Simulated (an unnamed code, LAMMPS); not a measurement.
# Amorphous 32Ga2O3-68GeO2 (mol %) (69 atoms): a short ab initio trajectory, part 3 of 3

Aim: follow amorphous 32Ga2O3-68GeO2 (mol %) (69 atoms) for a short time with forces from DFT, then look at structure and electrons in the last frame.

unnamed code; Kohn-Sham DFT, PBE, PAW (set soft_2), plane waves.

The cell: 12 Ga, 13 Ge and 44 O. The quench rate of 20 K/ps is many orders above laboratory rates. The starting topology of bonds comes from the classical model. The Brillouin zone is sampled at Γ only, in a cell whose shortest periodic width is 10 Å.

So far. Step 4 (Dynamics started at 600 K): Over the second half of 316 fs the temperature averages 700 K with swings of 47 K r.m.s. The conserved energy stays within 0.076 meV/atom, peak to peak. From first frame to last Ga has the largest mean square displacement, 0.54 Å² at the end; the farthest move is 1.53 Å. The mean temperature of 700 K lies well off the 600 K of the input, so the thermostat hasn't yet brought the run to equilibrium.

### Step 6. Single point at the last frame

The last frame is solved once more, with the analyses that the dynamics left out.

Contents of input.yaml:

```yaml
crystal:
  lattice:
    - [10.3277, 0.0, 0.0]
    - [0.0, 10.3277, 0.0]
    - [0.0, 0.0, 10.3277]
  atoms:
    - { symbol: Ga, position: [0.56388, 0.49642, 0.87465] }
    - { symbol: Ga, position: [0.65884, 0.58412, 0.45793] }
    - { symbol: Ga, position: [0.13163, 0.63567, 0.79643] }
    - { symbol: Ga, position: [0.51765, 0.27706, 0.5957] }
    - { symbol: Ga, position: [0.95611, 0.65036, 0.52559] }
    - { symbol: Ga, position: [0.27448, 0.32778, 0.37264] }
    - { symbol: Ga, position: [0.49418, 0.60928, 0.18985] }
    - { symbol: Ga, position: [0.32019, 0.43661, 0.67985] }
    - { symbol: Ga, position: [0.84473, 0.65918, 0.93976] }
    - { symbol: Ga, position: [0.93117, 0.72071, 0.24238] }
    - { symbol: Ga, position: [0.59381, 0.78485, 0.86077] }
    - { symbol: Ga, position: [0.81026, 0.44106, 0.66907] }
    - { symbol: Ge, position: [0.8081, 0.28514, 0.94944] }
    - { symbol: Ge, position: [0.37731, 0.31251, 0.07565] }
    - { symbol: Ge, position: [0.83043, 0.00051, 0.82456] }
    - { symbol: Ge, position: [0.04671, 0.11758, 0.63451] }
    - { symbol: Ge, position: [0.97094, 0.33268, 0.43549] }
    - { symbol: Ge, position: [0.15168, 0.83276, 0.54349] }
    - { symbol: Ge, position: [0.23537, 0.7731, 0.08557] }
    - { symbol: Ge, position: [0.67139, 0.90641, 0.27228] }
    - { symbol: Ge, position: [0.41942, 0.71769, 0.637] }
    - { symbol: Ge, position: [0.1266, 0.29627, 0.86531] }
    - { symbol: Ge, position: [0.45916, 0.00237, 0.08824] }
    - { symbol: Ge, position: [0.60769, 0.96676, 0.58945] }
    - { symbol: Ge, position: [0.7953, 0.47087, 0.21675] }
    - { symbol: O, position: [0.9813, 0.29613, 0.95561] }
    - { symbol: O, position: [0.79484, 0.84682, 0.8734] }
    - { symbol: O, position: [0.28286, 0.60797, 0.66487] }
    - { symbol: O, position: [0.49974, 0.64325, 0.788] }
    - { symbol: O, position: [0.31668, 0.83688, 0.56201] }
    - { symbol: O, position: [0.38052, 0.33702, 0.24479] }
    - { symbol: O, position: [0.67435, 0.90187, 0.44713] }
    - { symbol: O, position: [0.59051, 0.75493, 0.20051] }
    - { symbol: O, position: [0.29704, 0.94568, 0.10628] }
    - { symbol: O, position: [0.77679, 0.11679, 0.93688] }
    - { symbol: O, position: [0.08151, 0.79152, 0.15677] }
    - { symbol: O, position: [0.97387, 0.45699, 0.56964] }
    - { symbol: O, position: [0.13284, 0.00482, 0.54748] }
    - { symbol: O, position: [0.5475, 0.03793, 0.22941] }
    - { symbol: O, position: [0.23349, 0.73761, 0.9099] }
    - { symbol: O, position: [0.47373, 0.38522, 0.73877] }
    - { symbol: O, position: [0.15265, 0.21069, 0.72407] }
    - { symbol: O, position: [0.85537, 0.6078, 0.3584] }
    - { symbol: O, position: [0.31803, 0.63237, 0.17609] }
    - { symbol: O, position: [0.53529, 0.92467, 0.95319] }
    - { symbol: O, position: [0.50728, 0.10091, 0.56226] }
    - { symbol: O, position: [0.85279, 0.34964, 0.31516] }
    - { symbol: O, position: [0.85824, 0.6055, 0.12184] }
    - { symbol: O, position: [0.93892, 0.19434, 0.53863] }
    - { symbol: O, position: [0.67544, 0.62615, 0.93321] }
    - { symbol: O, position: [0.67235, 0.39204, 0.55281] }
    - { symbol: O, position: [0.10825, 0.36332, 0.35094] }
    - { symbol: O, position: [0.45414, 0.17188, 0.0231] }
    - { symbol: O, position: [0.73751, 0.39278, 0.82645] }
    - { symbol: O, position: [0.16459, 0.44585, 0.78646] }
    - { symbol: O, position: [0.99024, 0.04732, 0.78206] }
    - { symbol: O, position: [0.53415, 0.84146, 0.67996] }
    - { symbol: O, position: [0.04531, 0.76183, 0.41996] }
    - { symbol: O, position: [0.21581, 0.28253, 0.02052] }
    - { symbol: O, position: [0.45717, 0.45622, 0.01292] }
    - { symbol: O, position: [0.34465, 0.34499, 0.52434] }
    - { symbol: O, position: [0.73011, 0.04577, 0.6803] }
    - { symbol: O, position: [0.62615, 0.50747, 0.27954] }
    - { symbol: O, position: [0.05942, 0.73422, 0.66389] }
    - { symbol: O, position: [0.73784, 0.38276, 0.07421] }
    - { symbol: O, position: [0.83338, 0.86979, 0.23826] }
    - { symbol: O, position: [0.95979, 0.57659, 0.84967] }
    - { symbol: O, position: [0.49553, 0.63473, 0.50171] }
    - { symbol: O, position: [0.78796, 0.62676, 0.60767] }
kpoints:
  mp_grid: { grid: [1, 1, 1] }
hamiltonian:
  xc: pbe
scf:
  occupations: { method: gaussian, width: 0.05 }
output:
  forces: true
  stress: true
  populations: true
  dos:
    method: { smearing: { sigma: 0.1 } }
    de: 0.1
    projected: { site_lists: { Ga: [Ga], Ge: [Ge], O: [O] } }
  eigenvalues: true
  write_density: true
  write_potential: true
  volumetric_format: npy
```

Started as:

```sh
> dft run input.yaml --threads 4 --pin off --max-ram 8192MiB --backend cpu --events-out ev --progress --plain --runs-dir out
```

Numbers of over 12 decimals in the logs are rounded to 6 here.

The log of the run:

```text
[...]
Crystal: 69 atoms, lattice volume = 1101.567 Å³
Basis set: ecut = 420 eV, 21559 PW (Γ), exchange–correlation on 144×144×144 points (8 copies of the dense FFT grid, shifted against one another)
Bands: 370, of which v1, the nominal top of the filled ones, is band 301 counted from 1 (300 counted from 0)
Symmetry: 1 space group operations
[...]
k-points: 1
[...]
SCF iter   1: F=—  HF=-126190.798701 eV  |F-HF|=—  |Δ(HF+E_count)|=         —  Δρ=3.34e-3  dr2=2.27e-1  ethr=1.77e-3  ⟨swp⟩=6.0  Hψ=1354  notcnv=0  defer=46
[...]
SCF iter  11: F=-126190.757242 eV  HF=-126190.757243 eV  |F-HF|=3.94e-8  |Δ(HF+E_count)|=   1.72e-8  Δρ=1.71e-6  dr2=3.61e-8  ethr=1.66e-11  ⟨swp⟩=15.0  Hψ=2767  notcnv=0
SCF 1 converged in 11 iterations: F = -126190.757242 eV  dr2 = 3.61e-8
[...]
WARN: The input density's exchange-correlation potential varies sharply where the density is thin. Do not read a vacuum level from v_tot or v_xc, or from such a field of the output density. On a cell that repeats whose density bears no net charge and no dipole along the vacuum's axis use v_es (v_loc + v_h of the components); [...]
SCF converged after 11 iterations
Free energy (F): -126190.757242 eV
[...]
Internal energy: -126190.757242 eV  (E = F + TS)
E sigma→0 (E₀):  -126190.757242 eV
Fermi energy:    4.045734 eV
[...]
--- Forces (eV/Å), atoms counted from 1 ---
  atom   1  Ga    -0.05791021    -0.92004731    -0.71828815
  atom   2  Ga     0.73989278    -0.95617000     0.96775402
  atom   3  Ga     0.06997326    -0.33447815     1.67664502
  atom   4  Ga     1.67189289     0.23112338    -0.48219856
  atom   5  Ga    -2.16053246    -1.40747401     0.82765903
  atom   6  Ga    -0.71176500     0.32477401    -0.66019372
  atom   7  Ga    -0.18760687     0.11274922     0.02407955
  atom   8  Ga    -1.86232112     0.88673195     0.27417600
  atom   9  Ga     0.16737489     0.41159303     0.73605101
  atom  10  Ga     1.62715321     2.16826294    -0.70106264
  atom  11  Ga     0.21855414     0.12838921     0.83582234
  atom  12  Ga    -0.76961060     1.85814424    -1.19965599
  atom  13  Ge     0.61361544     0.70473028     0.46503067
  atom  14  Ge     0.04446259    -0.02811815    -1.02148665
[...]
atom  68  O     -0.09978774     0.18265235    -0.02172647
  atom  69  O     -0.39957073    -0.60538618    -0.47538314
  max |Σ_I F_I| component: 4.93e-5 eV/Å
--- Stress (GPa, compression-positive) ---
       -0.879019      -0.783969      -0.455878
       -0.783969      -2.708792      -0.812623
       -0.455878      -0.812623      -1.477558
  P = ⅓ Tr σ = -1.6885 GPa (-16.885 kbar)
--- Band table (eV) ---
[...]
--- Löwdin populations: 69 sites ---
  site symbol       q [e]
     0     Ga     11.9299
     1     Ga     11.9842
     2     Ga     11.9464
[...]
68      O      6.6478
  spilling = 0.004515 (of n_electrons = 602.000000)
```

Elapsed: 9.6 s, on 4 threads of Intel Xeon 6975P-C (Granite Rapids), shared host; peak memory 1.6 GiB; 33 s of CPU time.

The program notes that the exchange-correlation potential is rough where the density is thin.

Numbers from this run:

```
free energy                                      : -126190.7572 eV
free energy per atom                             : -1828.8516 eV/atom
SCF cycles                                       : 11
pressure                                         : -1.688 GPa
r.m.s. force component                           : 0.9782 eV/Å
longest force                                    : 3.487 eV/Å
Fermi energy                                     : 4.046 eV
gap (highest filled to lowest empty level) : 1.323 eV
spilling of the projection                       : 0.004515
```

Neighbours are counted within 2.27 Å (O-Ge), 2.50 Å (O-Ga), the cutoffs taken from the dynamics.

Length of the force by element and coordination:

| element | coordination | atoms | mean length of the force (eV/Å) | spread | least | most |
| --- | --- | --- | --- | --- | --- | --- |
| Ga | all | 12 | 1.59 | 0.763 | 0.220 | 2.80 |
| Ga | 3 | 1 | 1.02 | 0 | 1.02 | 1.02 |
| Ga | 4 | 5 | 1.45 | 0.793 | 0.220 | 2.34 |
| Ga | 5 | 6 | 1.80 | 0.725 | 0.873 | 2.80 |
| Ge | all | 13 | 2.14 | 0.876 | 0.537 | 3.49 |
| Ge | 4 | 11 | 2.03 | 0.913 | 0.537 | 3.49 |
| Ge | 5 | 2 | 2.72 | 0.041 | 2.68 | 2.76 |
| O | all | 44 | 1.31 | 0.587 | 0.209 | 2.82 |
| O | 2 | 26 | 1.35 | 0.642 | 0.209 | 2.82 |
| O | 3 | 17 | 1.25 | 0.505 | 0.479 | 2.16 |
| O | 4 | 1 | 1.47 | 0 | 1.47 | 1.47 |

Löwdin charges by element and coordination (they lack the spilled electrons, 0.039 e an atom on average):

| element | coordination | atoms | mean charge (e) | spread | least | most |
| --- | --- | --- | --- | --- | --- | --- |
| Ga | all | 12 | 1.07 | 0.0433 | 1.02 | 1.19 |
| Ga | 3 | 1 | 1.19 | 0 | 1.19 | 1.19 |
| Ga | 4 | 5 | 1.07 | 0.0334 | 1.02 | 1.12 |
| Ga | 5 | 6 | 1.06 | 0.0195 | 1.02 | 1.07 |
| Ge | all | 13 | 1.56 | 0.0353 | 1.47 | 1.61 |
| Ge | 4 | 11 | 1.56 | 0.0382 | 1.47 | 1.61 |
| Ge | 5 | 2 | 1.57 | 2.0e-4 | 1.57 | 1.57 |
| O | all | 44 | -0.693 | 0.0272 | -0.749 | -0.636 |
| O | 2 | 26 | -0.710 | 0.0192 | -0.749 | -0.676 |
| O | 3 | 17 | -0.666 | 0.0148 | -0.692 | -0.636 |
| O | 4 | 1 | -0.688 | 0 | -0.688 | -0.688 |

States in the cell by windows of 1 eV, zero at the Fermi level; the larger projections on atomic orbitals stand beside the total:

| from (eV) | to (eV) | total | O p | Ge p | Ga p | Ga s | Ge s |
| --- | --- | --- | --- | --- | --- | --- | --- |
| -10 | -9 | 6.0 | 3.3 | 0.2 | 0.1 | 0.2 | 1.7 |
| -9 | -8 | 10.2 | 5.9 | 0.5 | 0.1 | 0.7 | 2.2 |
| -8 | -7 | 12.7 | 7.8 | 0.8 | 0.3 | 1.8 | 1.2 |
| -7 | -6 | 22.1 | 14.9 | 2.3 | 0.7 | 2.4 | 0.6 |
| -6 | -5 | 24.0 | 17.4 | 3.0 | 1.3 | 0.8 | 0.3 |
| -5 | -4 | 31.9 | 24.9 | 2.6 | 2.3 | 0.4 | 0.2 |
| -4 | -3 | 45.9 | 39.5 | 1.8 | 2.2 | 0.3 | 0.2 |
| -3 | -2 | 56.4 | 52.2 | 0.9 | 1.1 | 0.2 | 0.1 |
| -2 | -1 | 43.0 | 41.0 | 0.4 | 0.5 | 0.1 | 0.0 |
| -1 | 0 | 7.8 | 7.6 | 0.0 | 0.1 | 0.0 | 0.0 |
| 0 | 1 | 2.0 | 0.4 | 0.0 | 0.1 | 0.7 | 0.5 |
| 1 | 2 | 0.0 | 0.0 | 0.0 | 0.0 | 0.0 | 0.0 |
| 2 | 3 | 10.9 | 3.1 | 0.7 | 1.0 | 2.0 | 2.4 |
| 3 | 4 | 15.0 | 4.3 | 1.4 | 1.8 | 2.7 | 2.9 |
| 4 | 5 | 14.1 | 3.6 | 1.7 | 2.4 | 2.4 | 2.2 |

Between -26 and -10 eV lie 342 more states.

The levels nearest the highest filled one (over half full), pooled over k-points and spins:

| level less the highest filled one (eV) | occupation |
| --- | --- |
| -0.435 | 2 |
| -0.345 | 2 |
| -0.269 | 2 |
| -0.208 | 2 |
| -0.066 | 2 |
| 0 | 2 |
| 1.32 | 0 |
| 2.89 | 0 |
| 3.06 | 0 |
| 3.26 | 0 |
| 3.37 | 0 |
| 3.48 | 0 |

Valence density in the ab plane at fractional z = 0.543, with atoms of Ga and Ge and O within 0.2 Å of it. It is the smooth field of the valence electrons, not physical close to the nuclei.

Ten steps, logarithmic in the rise over the least value, from '0' (0 e/Å³) to '9' (33 e/Å³), each cell a mean:
```
01355410000000013552100000000
00133211111000012442100000000
00135422343100001111100000000
00279843565210000000000000000
01258733454210000000000000000
11123211222111000000000000000
11110000001112210000000000123
41000000000123432100012211477
41000000000124542111123322588
21000000000013432111122221244
10000000000001111111111110112
31000000000000000011100000134
52000000000000000122210001256
42000000122100000245531001245
21000001245320001246631000123
10000001356521111234421000011
10000001245322342111110000111
10000000112112343100000001233
21000000000001221000000002565
31000000000001221100000003565
21100000000013553100000001343
11121100000014664200000000111
01344310000012443210000000000
01466420000001122331000000000
```
Columns run along a (10.3 Å), rows up along b (10.3 Å). Atoms in or near the plane, at fractional coordinates: Ga at (0.96, 0.65), Ge at (0.15, 0.83), O at (0.32, 0.84), O at (0.13, 0.00), O at (0.51, 0.10), O at (0.94, 0.19), O at (0.67, 0.39), O at (0.34, 0.34).

Electrostatic potential energy in the ab plane at fractional z = 0.543, with atoms of Ga and Ge and O within 0.2 Å of it. With pseudopotentials it is smooth inside the atoms' cores, unlike the true potential.

Values in eV, 13 rows by 16 columns, each cell a mean:
```
  7  -7 -21   1   9  10  10   7  -5 -27 -23   1   9  10   9   8
  4 -15 -30 -19 -13 -19   5   8   4  -3  -1   6   9   9   9   8
  3 -17 -32 -21 -14 -21   1   4   7   8   8   9  10   9   7   6
 -4   2  -2   2   7   4  -3  -2   5   8   8   9   9   6  -5 -12
-14   4   7   9   9   7   3 -16 -19   4   0   3  -1   0 -14 -17
 -1   6   8   9   9   9   9   5   3   3  -6  -1   4   5  -2  -9
 -9   8   9   8   7   7   8   9   9   7   4   4   6   6   2 -23
 -7   8   8   7   4  -7   2   7   6   4 -27 -23   5   5   2 -19
  2   6   7   7  -2 -33 -16  -4 -11  -2 -11  -6   8   6   3   0
  3   5   7   8   8   3   3 -10 -18  -7   7  10  10   8  -3 -12
 -5   1   5   8   9   9   8   1  -6   4   8  10  10   9 -21 -34
 -5  -4   3   9  10  10  10 -15 -33  -1   7   9  10  10   6   0
  4 -17 -30   2  10  10  10   4  -9 -14 -11   4   9  10   9   7
```
Columns run along a (10.3 Å; values clipped at the 3rd and 97th percentile), rows up along b (10.3 Å). Atoms in or near the plane, at fractional coordinates: Ga at (0.96, 0.65), Ge at (0.15, 0.83), O at (0.32, 0.84), O at (0.13, 0.00), O at (0.51, 0.10), O at (0.94, 0.19), O at (0.67, 0.39), O at (0.34, 0.34).

Mean Löwdin charges: Ga +1.07, Ge +1.56, O -0.69 e (they miss 0.45 % of the electrons, so they add up to more than the cell's charge). The largest share in the top eV of filled states is O p (97 % of the projected weight), and in the lowest eV of empty states Ga s (34 % of the projected weight).

A closer look about Ga6, which has 3 bonded neighbours where the commonest count for Ga is 5: 10 atoms, nearest first, numbered in the order of the input, with positions taken from that point.

| atom | x | y | z | distance (Å) | bonds | Löwdin charge (e) | Fx | Fy | Fz (eV/Å) |
| --- | --- | --- | --- | --- | --- | --- | --- | --- | --- |
| Ga6 | 0.00 | 0.00 | 0.00 | 0.00 | 3 | 1.19 | -0.71 | 0.32 | -0.66 |
| O31 | 1.10 | 0.10 | -1.32 | 1.72 | 2 | -0.69 | 0.78 | -0.08 | -0.90 |
| O61 | 0.72 | 0.18 | 1.57 | 1.74 | 3 | -0.66 | 1.25 | -0.53 | 1.58 |
| O52 | -1.72 | 0.37 | -0.22 | 1.77 | 2 | -0.68 | 1.05 | -0.28 | -0.59 |
| Ge17 | -3.13 | 0.05 | 0.65 | 3.20 | 4 | 1.58 | -1.43 | 1.08 | 1.57 |
| Ge14 | 1.06 | -0.16 | -3.07 | 3.25 | 4 | 1.58 | 0.04 | -0.03 | -1.02 |
| Ga8 | 0.47 | 1.12 | 3.17 | 3.40 | 4 | 1.09 | -1.86 | 0.89 | 0.27 |
| Ga4 | 2.51 | -0.52 | 2.30 | 3.45 | 4 | 1.12 | 1.67 | 0.23 | -0.48 |
| O59 | -0.61 | -0.47 | -3.64 | 3.72 | 2 | -0.71 | -0.34 | 0.38 | -1.34 |
| O44 | 0.45 | 3.15 | -2.03 | 3.77 | 2 | -0.68 | 0.08 | 1.21 | -0.57 |

The column of bonds counts only the pairs O-Ge within 2.27 Å, O-Ga within 2.50 Å; other neighbours, such as metal atoms beside each other in a compound, aren't counted, and periodic images can show an atom twice.

### Step 7. Outcome

```json
{
  "mean temperature, second half": "699.7 K",
  "temperature swing, second half": "46.79 K",
  "slope of the conserved energy against time, by least squares": "0.048 meV/atom/ps",
  "free energy per atom": "-1828.8516 eV/atom",
  "pressure": "-1.688 GPa",
  "r.m.s. force component": "0.9782 eV/Å",
  "gap (highest filled to lowest empty level)": "1.323 eV",
  "wall time of the 3 DFT runs": "18 min"
}
```

In words: Over the second half of 316 fs the temperature averages 700 K with swings of 47 K r.m.s. The conserved energy stays within 0.076 meV/atom, peak to peak. The mean temperature of 700 K lies well off the 600 K of the input, so the thermostat hasn't yet brought the run to equilibrium. The count of bonds goes from 112 in the first frame to 107 in the last, by one set of cutoffs: 7 pairs passed out of them and 2 came within. The run spans 0.32 ps, too short for its means to be equilibrium values. With the cutoffs above, 50 % of Ga atoms have 5, 85 % of Ge atoms have 4 and 59 % of O atoms have 2 bonded neighbours. 59 % of the oxygens bridge two formers (Ge and Ga) and 0 % are non-bridging; 39 % join three; 2 % join four.

Between filled and empty levels lie 1.32 eV (at Γ alone); a semilocal functional tends to put such gaps too low. In a disordered cell it changes from sample to sample, and tail or defect levels can set it.

What to keep in mind: The starting topology of bonds comes from the classical model; in DFT 7 of its 112 bonded pairs passed out of the cutoffs and 2 came within them. The pressure of -1.7 GPa is that of one thermal frame at a volume set beforehand, without the kinetic term.

[Logs are printed without paths, hosts, clocks, repeated set-up lines and the standing remarks that a program may print on its own settings, such as how far it seeks lower states.]

[Hosts, paths, dates, database ids (printed as entryN), source tags and the programs' standing remarks are cut or masked in the printed files.]
